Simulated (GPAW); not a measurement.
### A Ge chain with an Au atom bridging one bond: transmission at several levels

The cell holds 11 atoms: 10 Ge and 1 Au. Cell: a = 9.000 Å, b = 9.000 Å, c = 23.700 Å, α = 90.0°, β = 90.0°, γ = 90.0°. Regions: left lead, 5 atoms (5 Ge); channel, 1 atom (1 Au); right lead, 5 atoms (5 Ge). Vacuum lies along a and b. The structure is stacked along c, and the current runs across the ab planes.

```xyz
11
Lattice="9.0000 0.0000 0.0000 0.0000 9.0000 0.0000 0.0000 0.0000 23.7000" Properties=species:S:1:pos:R:3
Ge    4.5000    4.5000    1.1750
Ge    4.5000    4.5000    3.5250
Ge    4.5000    4.5000    5.8750
Ge    4.5000    4.5000    8.2250
Ge    4.5000    4.5000   10.5750
Au    6.5655    4.5000   11.8500
Ge    4.5000    4.5000   13.1250
Ge    4.5000    4.5000   15.4750
Ge    4.5000    4.5000   17.8250
Ge    4.5000    4.5000   20.1750
Ge    4.5000    4.5000   22.5250
```

| Property | Result |
| --- | --- |
| method | GPAW LCAO, PAW setups; Landauer transmission from Green's functions with principal layers (ASE), zero bias (and 1 further level or step) |
| program | GPAW 26.7.0 |
| settings of one run | DZP basis, PBE, grid spacing 0.2 Å, smearing width 0.1 eV, energies (-2, 2, 0.05) eV, broadening 0.0001 eV, 1×1×3 SCF mesh, 16 k-points along the leads, period 7.05 Å, temperature 77 K, bias (0.1, 0.2, 0.5, 1, 1.5, 2) V |
| cost | 6 runs, 2.2 min in all on 1 thread of Arm Neoverse V2, shared host (the runs of this entry) |
| notes | The geometry was built from estimated bond lengths and not relaxed, so the numbers describe this model structure. The run had no spin polarisation, so a magnetic state, which chains and small molecules with open shells often have, wasn’t tested. Spin-orbit coupling is left out, which matters for the heavy atoms here. The currents use the zero-bias T(E) throughout, which holds only while the bias is small against the distance to the nearest feature. |
| conductance | 2.50 G₀ |
| transmission at the Fermi level, mean of the spins | 2.50 |
| thermopower | about 0 (under 1.5 μV/K) |

In the dzp basis the junction conducts 2.50 G₀ at 77 K, with T = 2.50 a spin at the Fermi level; the sz basis reaches that conductance within 10 %. At the Fermi level the three most open eigenchannels pass 0.98, 0.93 and 0.59.

## Ballistic transport through a Si chain with an S atom on top of one atom, cheap and dear

The cell holds 12 atoms: 11 Si and 1 S. Its edges and angles: a = 9.000 Å, b = 9.000 Å, c = 24.200 Å, α = 90.0°, β = 90.0°, γ = 90.0°. Regions: left lead, 5 atoms (5 Si); channel, 2 atoms (1 Si and 1 S); right lead, 5 atoms (5 Si). Vacuum lies along a and b. The structure is stacked along c, and the current runs across the ab planes.

| Property | Result |
| --- | --- |
| method | GPAW LCAO, PAW setups; Landauer transmission from Green's functions with principal layers (ASE), zero bias (and 1 further level or step) |
| program | GPAW 26.7.0 |
| settings of one run | DZP basis, PBE, grid spacing 0.2 Å, smearing width 0.1 eV, energies (-2, 2, 0.05) eV, broadening 0.0001 eV, 1×1×3 SCF mesh, 17 k-points along the leads, period 6.6 Å, temperature 500 K, bias (0.1, 0.2, 0.5, 1, 1.5, 2) V |
| cost | 6 runs, 1.9 min in all on 1 thread of Arm Neoverse V2, shared host (the runs of this entry) |
| notes | The geometry was built from estimated bond lengths and not relaxed, so the numbers describe this model structure. The currents use the zero-bias T(E) throughout, which holds only while the bias is small against the distance to the nearest feature. |
| conductance | 1.38 G₀ |
| transmission at the Fermi level, mean of the spins | 1.38 |
| thermopower | -5.11 μV/K |

In the dzp basis the junction conducts 1.38 G₀ at 500 K, with T = 1.38 a spin at the Fermi level; the sz basis reaches that conductance within 10 %. At the Fermi level the three most open eigenchannels pass 0.97, 0.32 and 0.093.

[Logs are printed without paths, hosts, clocks, repeated set-up lines and the standing remarks that a program may print on its own settings, such as how far it seeks lower states.]

[Hosts, paths, dates, database ids (printed as entryN), source tags and the programs' standing remarks are cut or masked in the printed files.]
